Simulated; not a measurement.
# I(V) of Ni(111) / 5 layers graphene / Ni(111)

How does Ni(111) / 5 layers graphene / Ni(111) conduct as the bias rises, and where does the voltage fall?

Main program and level: unnamed code; plane-wave DFT, PBE+D3(BJ), PAW files, collinear spin; relaxation of a short slab with its lowest layers held; PAW set soft_1, in the first sound run; inputs show where later runs differ.

## (1) The starting structure

The cell holds 18 atoms: 8 Ni and 10 C. Its edges and angles: a = 2.492 Å, b = 2.492 Å, c = 44.807 Å, α = 90.0°, β = 90.0°, γ = 120.0°. It derives from C and Ni. Vacuum lies along c.

## (2) Relaxation of a short slab

The distances at the junction aren't known in advance. A short slab of four layers a side finds them cheaply; its lowest layers are held. D3(BJ) dispersion is added in case the barrier binds weakly; it also acts between the metal's atoms, where it tends to overbind.

File input.yaml:

```yaml
crystal:
  lattice:
    - [2.4918442969, 0.0, 0.0]
    - [-1.2459221485, 2.1580004634, 0.0]
    - [0.0, 0.0, 44.8074940917]
  atoms:
    - { symbol: Ni, position: [0.0, 0.0, 0.1339061718], spin: 1.0 }
    - { symbol: Ni, position: [0.3333333333, 0.6666666667, 0.1793133607], spin: 1.0 }
    - { symbol: Ni, position: [0.6666666667, 0.3333333333, 0.2247205496], spin: 1.0 }
    - { symbol: Ni, position: [0.0, 0.0, 0.2701277385], spin: 1.0 }
    - { symbol: C, position: [0.0, 0.0, 0.3169948986] }
    - { symbol: C, position: [0.3333333333, 0.6666666667, 0.3169948986] }
    - { symbol: C, position: [0.0, 0.0, 0.3917591778] }
    - { symbol: C, position: [0.6666666667, 0.3333333333, 0.3917591778] }
    - { symbol: C, position: [0.0, 0.0, 0.4665234571] }
    - { symbol: C, position: [0.3333333333, 0.6666666667, 0.4665234571] }
    - { symbol: C, position: [0.0, 0.0, 0.5412877363] }
    - { symbol: C, position: [0.6666666667, 0.3333333333, 0.5412877363] }
    - { symbol: C, position: [0.0, 0.0, 0.6160520155] }
    - { symbol: C, position: [0.3333333333, 0.6666666667, 0.6160520155] }
    - { symbol: Ni, position: [0.0, 0.0, 0.6629191756], spin: 1.0 }
    - { symbol: Ni, position: [0.3333333333, 0.6666666667, 0.7083263645], spin: 1.0 }
    - { symbol: Ni, position: [0.6666666667, 0.3333333333, 0.7537335535], spin: 1.0 }
    - { symbol: Ni, position: [0.0, 0.0, 0.7991407424], spin: 1.0 }
magnetization:
  spin_polarized: true
kpoints:
  mp_grid: { grid: [12, 12, 1] }
hamiltonian:
  xc: pbe
  dispersion: d3bj
  pseudopotentials: { kind: paw, paw: { folder: soft_1 } }
scf:
  occupations: { method: fermi_dirac, width: 0.1 }
relax:
  f_tol: 0.03
  max_steps: 80
  constraints: [{ sites: [0, 1] }]
output:
  write_potential: true
  write_density: true
  volumetric_format: npy
```

Started as:

```
$ dft run input.yaml --threads 4 --pin off --max-ram 15360MiB --backend cpu --events-out ev --progress --plain --runs-dir out
```

Numbers of over 12 decimals in the logs are rounded to 6 here.

Log:

```text
Engine: dft, aarch64-unknown-linux-gnu
Pseudopotentials: kind: paw
Pseudopotential: Ni, paw, valence charge 18, recommended cutoff 420 eV (normal), soft_1/Ni.paw
Pseudopotential: C, paw, valence charge 4, recommended cutoff 420 eV (normal), soft_1/C.paw
Functional definition: PBE
  parameter kappa = 0.804
  parameter beta = 0.066725
  exchange = pbe_x(kappa = kappa, mu = beta*pi^2/3)
  correlation = pbe_c(beta = beta)
Crystal: 18 atoms, lattice volume = 240.948 Å³
Basis set: ecut = 420 eV, 4535 PW (Γ), exchange–correlation on 36×36×600 points (8 copies of the dense FFT grid, shifted against one another)
Bands: 116, of which v1, the nominal top of the filled ones, is band 92 counted from 1 (91 counted from 0)
Symmetry: 6 space group operations
Space group: P3m1 (ITA 156), of the structure as read, at distance tolerance 6.2e-5 Å
Magnetic group: BNS 156.49 (UNI 1279), of the structure as read, at distance tolerance 6.2e-5 Å
k-points: 19 of 144 (time reversal used)
Non-local potential: Ni, projectors of the file, l = 0: 3, l = 1: 2, l = 2: 3, l = 3: 1
Non-local potential: C, projectors of the file, l = 0: 2, l = 1: 2, l = 2: 1
PAW form: soft (Blöchl's): semilocal exchange-correlation on the pseudo side does not see the compensation charge
PAW one-centre angular grid: Ni, 590 points (default); XC on 64 Gauss nodes
PAW one-centre angular grid: C, 110 points (default); XC on 64 Gauss nodes
Starting moments: Σ|m| = 8 μB on 8 of 18 sites
Initial wavefunctions: pseudopotential atomic-orbital guess
Functional: x = pbe(κ = 0.804, μ = 0.219515), c = pbe(β = 0.066725)
SCF iter   1: F=—  HF=-49227.031487 eV  |F-HF|=—  |Δ(HF+E_count)|=         —  Δρ=4.47e-2 (↑3.95e-2 ↓4.47e-2)  dr2=1.73e1  dr2_m=1.31e-1  M=7.135 μB ∫|m|=7.606 μB  β_m=0.30  ethr=3.10e-3  ⟨swp⟩=7.0  Hψ=18253  notcnv=0  defer=149
Mixer restart at iter 1: flushing history
preconditioner: auto → LDOS  [metal: Δε(μ)=0.012 eV  Ē_g=9.660 eV  σ=0.100 eV  W_gap=0.03  n_scr=36 (ndim 8)  ℏωp=26.2 eV  f_vac=0.264  D(μ)=14.90/eV (n_scr^D=184)]
spin=Collinear: LDOS preconditioning applied to the charge; magnetization (m = ρ↑ − ρ↓) channel mixes plain (no charge-response kernel on spin).
SCF iter   2: F=—  HF=-49225.668003 eV  |F-HF|=—  |Δ(HF+E_count)|=    1.36e0  Δρ=2.54e-2 (↑2.54e-2 ↓2.52e-2)  dr2=8.57e0  dr2_m=6.08e-2  M=6.870 μB ∫|m|=7.449 μB  β_m=0.45  ethr=3.10e-3  ⟨swp⟩=2.4  Hψ=7841  notcnv=0  defer=352
SCF iter   3: F=—  HF=-49228.199944 eV  |F-HF|=—  |Δ(HF+E_count)|=    2.53e0  Δρ=1.62e-2 (↑1.62e-2 ↓1.33e-2)  dr2=3.57e0  dr2_m=5.84e-2  M=6.433 μB ∫|m|=7.198 μB  β_m=0.45  ethr=3.10e-3  ⟨swp⟩=2.8  Hψ=7365  notcnv=0  defer=349
SCF iter   4: F=—  HF=-49228.728279 eV  |F-HF|=—  |Δ(HF+E_count)|=   5.28e-1  Δρ=1.16e-2 (↑6.17e-3 ↓1.16e-2)  dr2=1.83e0  dr2_m=1.18e-1  M=5.911 μB ∫|m|=6.815 μB  β_m=0.51  ethr=1.94e-3  ⟨swp⟩=2.3  Hψ=5522  notcnv=0  defer=363
SCF iter   5: F=—  HF=-49229.130687 eV  |F-HF|=—  |Δ(HF+E_count)|=   4.02e-1  Δρ=7.69e-3 (↑5.96e-3 ↓7.69e-3)  dr2=3.57e-1  dr2_m=7.65e-2  M=5.477 μB ∫|m|=6.438 μB  β_m=0.63  ethr=9.96e-4  ⟨swp⟩=2.0  Hψ=4857  notcnv=0  defer=363
SCF iter   6: F=—  HF=-49229.219133 eV  |F-HF|=—  |Δ(HF+E_count)|=   8.84e-2  Δρ=5.67e-3 (↑3.65e-3 ↓5.67e-3)  dr2=8.15e-2  dr2_m=3.11e-2  M=5.083 μB ∫|m|=6.030 μB  β_m=0.68  ethr=1.94e-4  ⟨swp⟩=2.1  Hψ=7101  notcnv=0  defer=371
SCF iter   7: F=—  HF=-49229.234875 eV  |F-HF|=—  |Δ(HF+E_count)|=         —  Δρ=4.16e-3 (↑4.16e-3 ↓2.93e-3)  dr2=1.01e-1  dr2_m=1.22e-2  M=4.837 μB ∫|m|=5.716 μB  β_m=0.68  ethr=4.43e-5  ⟨swp⟩=2.2  Hψ=8436  notcnv=0  defer=376
SCF iter   8: F=—  HF=-49229.233607 eV  |F-HF|=—  |Δ(HF+E_count)|=   1.27e-3  Δρ=2.90e-3 (↑2.90e-3 ↓2.27e-3)  dr2=1.34e-1  dr2_m=4.21e-4  M=4.829 μB ∫|m|=5.670 μB  β_m=0.51  ethr=4.43e-5  ⟨swp⟩=2.0  Hψ=8386  notcnv=0  defer=384
SCF iter   9: F=—  HF=-49229.219433 eV  |F-HF|=—  |Δ(HF+E_count)|=   1.42e-2  Δρ=5.31e-4 (↑5.31e-4 ↓4.95e-4)  dr2=6.15e-3  dr2_m=1.80e-4  M=4.825 μB ∫|m|=5.663 μB  β_m=0.56  ethr=4.43e-5  ⟨swp⟩=2.0  Hψ=6366  notcnv=0  defer=381
SCF iter  10: F=—  HF=-49229.219394 eV  |F-HF|=—  |Δ(HF+E_count)|=   3.84e-5  Δρ=5.78e-4 (↑5.61e-4 ↓5.78e-4)  dr2=2.41e-3  dr2_m=2.92e-5  M=4.821 μB ∫|m|=5.653 μB  β_m=0.44  ethr=3.34e-6  ⟨swp⟩=2.0  Hψ=6372  notcnv=0  defer=379
SCF iter  11: F=—  HF=-49229.218863 eV  |F-HF|=—  |Δ(HF+E_count)|=   5.31e-4  Δρ=1.83e-4 (↑1.51e-4 ↓1.83e-4)  dr2=5.11e-4  dr2_m=2.67e-5  M=4.820 μB ∫|m|=5.650 μB  β_m=0.72  ethr=1.31e-6  ⟨swp⟩=2.0  Hψ=6101  notcnv=0  defer=378
SCF iter  12: F=—  HF=-49229.218932 eV  |F-HF|=—  |Δ(HF+E_count)|=   6.87e-5  Δρ=2.16e-4 (↑1.48e-4 ↓2.16e-4)  dr2=1.81e-4  dr2_m=1.21e-5  M=4.818 μB ∫|m|=5.646 μB  β_m=0.58  ethr=2.78e-7  ⟨swp⟩=2.0  Hψ=7017  notcnv=0  defer=378
SCF iter  13: F=—  HF=-49229.218905 eV  |F-HF|=—  |Δ(HF+E_count)|=   2.72e-5  Δρ=9.99e-5 (↑4.45e-5 ↓9.99e-5)  dr2=4.08e-5  dr2_m=2.84e-6  M=4.817 μB ∫|m|=5.641 μB  β_m=0.79  ethr=9.83e-8  ⟨swp⟩=2.0  Hψ=5873  notcnv=0  defer=378
SCF iter  14: F=—  HF=-49229.218904 eV  |F-HF|=—  |Δ(HF+E_count)|=   1.07e-6  Δρ=6.03e-5 (↑3.89e-5 ↓6.03e-5)  dr2=4.83e-5  dr2_m=7.99e-7  M=4.817 μB ∫|m|=5.641 μB  β_m=0.60  ethr=2.22e-8  ⟨swp⟩=2.1  Hψ=7306  notcnv=0  defer=378
SCF iter  15: F=—  HF=-49229.218900 eV  |F-HF|=—  |Δ(HF+E_count)|=   3.32e-6  Δρ=9.32e-5 (↑2.20e-5 ↓9.32e-5)  dr2=4.25e-4  dr2_m=3.08e-6  M=4.817 μB ∫|m|=5.640 μB  β_m=0.64  ethr=2.22e-8  ⟨swp⟩=2.0  Hψ=5807  notcnv=0  defer=378
SCF iter  16: F=-49229.218896 eV  HF=-49229.218900 eV  |F-HF|=3.62e-6  |Δ(HF+E_count)|=   4.70e-7  Δρ=1.11e-5 (↑5.93e-6 ↓1.11e-5)  dr2=3.81e-6  dr2_m=3.28e-8  M=4.817 μB ∫|m|=5.640 μB  ethr=1.22e-8  ⟨swp⟩=9.8  Hψ=34460  notcnv=0
SCF 1 converged in 16 iterations: F = -49229.218896 eV  dr2 = 3.81e-6
  greatest PAW one-centre occupation: 1.001 electrons in one spin orbital (limit 2), on the Ni atom at site 3 (counted from 0), in its partial waves of l = 1
relax step   1: F+E_penalty+E_count = -49229.21889613 eV  Δ(F+E_penalty+E_count) = +0.000e0 eV  max|allowed force component| = 2.616e-1 eV/Å  Δτ_max = 0.0000 Å  (16 SCF iters, dr2 threshold 2.25e-5 eV, accepted)
Initial density: handed on by an earlier stage of this run
Starting moments: Σ|m| = 8 μB on 8 of 18 sites; this step starts from the density that it was given
Initial wavefunctions: those handed on with the density
iter 1 solved again at ethr=2.14e-4 eV; its pass at ethr=3.10e-3 eV (dr2=3.94e-1 eV) is discarded
SCF iter   1: F=—  HF=-49229.323001 eV  |F-HF|=—  |Δ(HF+E_count)|=         —  Δρ=6.57e-3 (↑6.00e-3 ↓6.57e-3)  dr2=3.90e-1  dr2_m=7.75e-3  M=4.821 μB ∫|m|=5.639 μB  β_m=0.30  ethr=2.14e-4  ⟨swp⟩=1.2  Hψ=16416  notcnv=0  defer=341
[...]
SCF iter  13: F=—  HF=-49229.247191 eV  |F-HF|=—  |Δ(HF+E_count)|=   4.10e-9  Δρ=1.44e-6 (↑5.29e-7 ↓1.44e-6)  dr2=1.03e-7  dr2_m=7.17e-10  M=4.823 μB ∫|m|=5.636 μB  β_m=0.53  ethr=9.39e-12  ⟨swp⟩=2.0  Hψ=5309  notcnv=0  defer=405
SCF iter  14: F=—  HF=-49229.247191 eV  |F-HF|=—  |Δ(HF+E_count)|=   3.03e-9  Δρ=5.10e-6 (↑9.55e-7 ↓5.10e-6)  dr2=1.56e-6  dr2_m=9.62e-9  M=4.823 μB ∫|m|=5.636 μB  β_m=0.47  ethr=9.39e-12  ⟨swp⟩=7.8  Hψ=23824  notcnv=0
SCF iter  15: F=—  HF=-49229.247191 eV  |F-HF|=—  |Δ(HF+E_count)|=  8.59e-10  Δρ=3.75e-6 (↑6.48e-7 ↓3.75e-6)  dr2=8.35e-7  dr2_m=5.40e-9  M=4.823 μB ∫|m|=5.636 μB  β_m=0.41  ethr=9.39e-12  ⟨swp⟩=1.0  Hψ=4408  notcnv=0  defer=405
SCF iter  16: F=—  HF=-49229.247191 eV  |F-HF|=—  |Δ(HF+E_count)|=  6.04e-10  Δρ=2.92e-6 (↑4.81e-7 ↓2.92e-6)  dr2=5.50e-7  dr2_m=3.34e-9  M=4.823 μB ∫|m|=5.636 μB  β_m=0.48  ethr=9.39e-12  ⟨swp⟩=1.0  Hψ=4408  notcnv=0  defer=405
SCF iter  17: F=—  HF=-49229.247191 eV  |F-HF|=—  |Δ(HF+E_count)|=  2.47e-10  Δρ=1.74e-6 (↑3.20e-7 ↓1.74e-6)  dr2=1.67e-7  dr2_m=1.15e-9  M=4.823 μB ∫|m|=5.636 μB  β_m=0.70  ethr=9.39e-12  ⟨swp⟩=1.0  Hψ=4408  notcnv=0  defer=405
SCF iter  18: F=-49229.247191 eV  HF=-49229.247191 eV  |F-HF|=4.42e-8  |Δ(HF+E_count)|=  4.37e-11  Δρ=1.27e-6 (↑2.51e-7 ↓1.27e-6)  dr2=4.41e-8  dr2_m=5.86e-10  M=4.823 μB ∫|m|=5.636 μB  ethr=9.39e-12  ⟨swp⟩=6.9  Hψ=20479  notcnv=0
SCF 5 converged in 18 iterations: F = -49229.247191 eV  dr2 = 4.41e-8
relax step   5: F+E_penalty+E_count = -49229.24719056 eV  Δ(F+E_penalty+E_count) = -6.775e-4 eV  max|allowed force component| = 6.612e-3 eV/Å  Δτ_max = 0.0217 Å  (18 SCF iters, accepted)
NSCF: frozen V_eff on 19 k-points
the band table was solved once a step of the walk had ended and its energy, with any forces and stress, was formed, with the checks that follow a solve (23084 applications of the Hamiltonian). They found nothing against the state; the energy, forces and stress were not computed again (output.eigenvalues in the input reference)
WARN: The output density's exchange-correlation potential varies sharply where the density is thin. Do not read a vacuum level from v_tot or v_xc, or from such a field of the output density. On a cell that repeats whose density bears no net charge and no dipole along the vacuum's axis use v_es (v_loc + v_h of the components); under efield.dipole_correction with no amplitude use v_es + v_field, which holds any externa [...]
an SCF from antiferromagnetic starting moments (-1.00, -1.00, -1.00, -1.00, 0.00, 0.00, 0.00, 0.00, 0.00, 0.00, 0.00, 0.00, 0.00, 0.00, 1.00, 1.00, 1.00, 1.00 Bohr magnetons, atom by atom) was not made, so that it is not known whether that order lies lower: the deck asks for what bars it, or types moments that do (magnetization.spin_polarized, in the input reference, names some of the keys), or the run goes by scf.lower_state_search: light, the default, which as a rule tries one only behind a close that has lost an order of both signs, or on which an open d or half-filled 4f shell of a PAW file has lost a moment that was set nearer to Hund's than to what is left; [rest of the remark cut]
SCF converged after 18 iterations
Magnetization: 4.8227 μB (94.4113 up, 89.5887 down)
Absolute magnetization: 5.6438 μB (∫|ρ↑−ρ↓|, with the PAW one-centre terms)
Spin contamination: 0.0859 ħ² per cell (⟨S²⟩ above its minimum at these occupations)
Per-site moments (μB) at R_I (Å): [(0.686473, 1.027886), (0.698007, 1.012003), (0.649261, 1.012003), (0.537270, 0.871441), (-0.011702, 0.593450), (0.019665, 0.593450), (-0.000439002, 0.593450), (0.00035232, 0.593450), (0.00024524, 0.593450), (-0.000103955, 0.593450), (-0.000477941, 0.593450), (0.000275897, 0.593450), (-0.012355, 0.593453), (0.017683, 0.593453), (0.514805, 0.879014), (0.626687, 1.013168), (0.703736, 1.013168), (0.692027, 1.013835)]
Free energy (F): -49229.247191 eV
Harris-Foulkes:  -49229.247191 eV  (|F-HF|=4.42e-8)
Internal energy: -49228.776192 eV  (E = F + TS)
E sigma→0 (E₀):  -49229.011691 eV
Entropy (-TS):   -0.470998 eV (-26.167 meV/atom)
Fermi energy:    7.845471 eV
--- Per-component energies (eV) ---
  E_band       = -3818.786625
  E_kinetic    = 3595.598408
  E_local      = -265358.466671  (includes V_loc(G=0)·N_el)
  E_nonlocal   = -701.895671
  E_hartree    = 132630.667257
  E_xc         = -1369.438955
  E_vxc        = -1739.312008  (∫ρ·V_xc dr)
  E_paw        = -14257.871076  (= ΣΔE_a)
  E_vpaw       = -4876.079803  (= ΣTr[D̂ρ^β])
  E_aug_tail   = 0.007882  (compensation charges beyond the density's cutoff)
  E_ewald      = 96237.294338
  E_disp       = -4.671705  (pairwise vdW)
  E_smearing   = -0.470998  (= −TS)
  E_closure    = 0.000000  (closes the sum)
  Σ components = -49229.247191   (vs F -49229.247191, Δ=0.00e0)
--- Forces (eV/Å), atoms counted from 1 ---
  atom   1  Ni    -0.00000000     0.00000000     0.21929310
  atom   2  Ni     0.00000000     0.00000000    -0.20842944
  atom   3  Ni     0.00000000    -0.00000000     0.00106111
  atom   4  Ni     0.00000000     0.00000000     0.00017652
  atom   5  C      0.00000000     0.00000000    -0.00108528
  atom   6  C      0.00000000    -0.00000000     0.00250607
  atom   7  C     -0.00000000    -0.00000000    -0.00029025
  atom   8  C      0.00000000     0.00000000    -0.00094843
  atom   9  C      0.00000000     0.00000000    -0.00193381
  atom  10  C     -0.00000000    -0.00000000    -0.00227863
  atom  11  C     -0.00000000    -0.00000000    -0.00044187
  atom  12  C     -0.00000000     0.00000000    -0.00009691
  atom  13  C      0.00000000     0.00000000     0.00278342
  atom  14  C     -0.00000000    -0.00000000    -0.00661243
  atom  15  Ni     0.00000000     0.00000000    -0.00184193
  atom  16  Ni     0.00000000     0.00000000     0.00000514
  atom  17  Ni     0.00000000     0.00000000    -0.00181766
  atom  18  Ni    -0.00000000    -0.00000000    -0.00004255
  max |Σ_I F_I| component: 6.19e-6 eV/Å
--- Band table (eV; the first three rows and the last of 38) ---
  k-point 0 ↑: bands = [... 88 lower, 6.6488, 6.6488, 6.9831, 6.9831, 6.9932, 6.9932, 7.2071, 7.2071, ... 20 higher]
  k-point 1 ↑: bands = [... 88 lower, 6.6768, 6.6779, 6.7376, 6.7461, 6.9829, 6.9947, 7.1840, 7.1988, ... 20 higher]
  k-point 2 ↑: bands = [... 88 lower, 6.6965, 6.6978, 6.7767, 6.7886, 6.9833, 6.9979, 7.2213, 7.2375, ... 20 higher]
  k-point 18 ↓: bands = [... 88 lower, 7.8530, 7.8565, 7.8653, 7.9133, 7.9751, 8.0697, 8.1409, 8.4881, ... 20 higher]
--- Relaxed structure (5 steps of the walk, 5 accepted, 0 SCFs on fresh bases) ---
  F+E_penalty+E_count = -49229.24719056 eV   max|allowed force component| = 6.612e-3 eV/Å
  atoms:
    - { symbol: Ni, position: [-1.6447748512725936e-17, -1.5419764227449387e-17, 0.1339061718] }
    - { symbol: Ni, position: [0.333333, 0.666667, 0.179313] }
    - { symbol: Ni, position: [0.666667, 0.333333, 0.223664] }
    - { symbol: Ni, position: [-1.3871195226934977e-17, -1.5419764227449387e-17, 0.268192] }
    - { symbol: C, position: [-1.4244974669974015e-17, -1.541976422744939e-17, 0.315340] }
    - { symbol: C, position: [0.333333, 0.666667, 0.315351] }
    - { symbol: C, position: [-1.4149099495904984e-17, -1.541976422744938e-17, 0.390032] }
    - { symbol: C, position: [0.666667, 0.333333, 0.390023] }
    - { symbol: C, position: [-1.5591225292772437e-17, -1.5419764227449387e-17, 0.465880] }
    - { symbol: C, position: [0.333333, 0.666667, 0.465880] }
    - { symbol: C, position: [-1.6607441234332438e-17, -1.5419764227449428e-17, 0.541408] }
    - { symbol: C, position: [0.666667, 0.333333, 0.541418] }
    - { symbol: C, position: [-1.61130688875846e-17, -1.5419764227449397e-17, 0.615801] }
    - { symbol: C, position: [0.333333, 0.666667, 0.615708] }
    - { symbol: Ni, position: [-1.7032141124324387e-17, -1.54197642274494e-17, 0.663358] }
    - { symbol: Ni, position: [0.333333, 0.666667, 0.707937] }
    - { symbol: Ni, position: [0.666667, 0.333333, 0.752365] }
    - { symbol: Ni, position: [-1.3383506544429941e-17, -1.5419764227449394e-17, 0.796838] }
```

Elapsed: 5 min, on 4 threads of Arm Neoverse V1, shared host; peak memory 1.4 GiB.

Relaxation path:

| step | energy less that of the first step (eV) | largest force component (eV/Å) |
| --- | --- | --- |
| 1 | 0.0000 | 0.2616 |
| 2 | -0.0166 | 0.1639 |
| 3 | -0.0266 | 0.0414 |
| 4 | -0.0276 | 0.0326 |
| 5 | -0.0283 | 0.0066 |

The run keeps the 6 symmetry operations that it works with, so distortions that break them were not tested.

The atoms that moved most (Å):

| atom | dx | dy | dz | length |
| --- | --- | --- | --- | --- |
| Ni18 | 0.000 | 0.000 | -0.103 | 0.103 |
| Ni4 | 0.000 | 0.000 | -0.087 | 0.087 |
| C8 | 0.000 | 0.000 | -0.078 | 0.078 |
| C7 | 0.000 | 0.000 | -0.077 | 0.077 |
| C5 | 0.000 | 0.000 | -0.074 | 0.074 |
| C6 | 0.000 | 0.000 | -0.074 | 0.074 |
| Ni17 | 0.000 | 0.000 | -0.061 | 0.061 |
| Ni3 | 0.000 | 0.000 | -0.047 | 0.047 |

This step gave:

| Item | Value |
| --- | --- |
| free energy | -49229.2472 eV |
| energy at zero smearing | -49229.0117 eV |
| Fermi energy | 7.845 eV |
| magnetization | 4.823 μB |
| absolute magnetization | 5.644 μB |

The largest force component on a free atom ends at 0.0066 eV/Å, under the tolerance of 0.03, after 5 steps.

[end of part 1 of 3]

[Logs are printed without paths, hosts, clocks, repeated set-up lines and the standing remarks that a program may print on its own settings, such as how far it seeks lower states.]

[Hosts, paths, dates, database ids (printed as entryN), source tags and the programs' standing remarks are cut or masked in the printed files.]
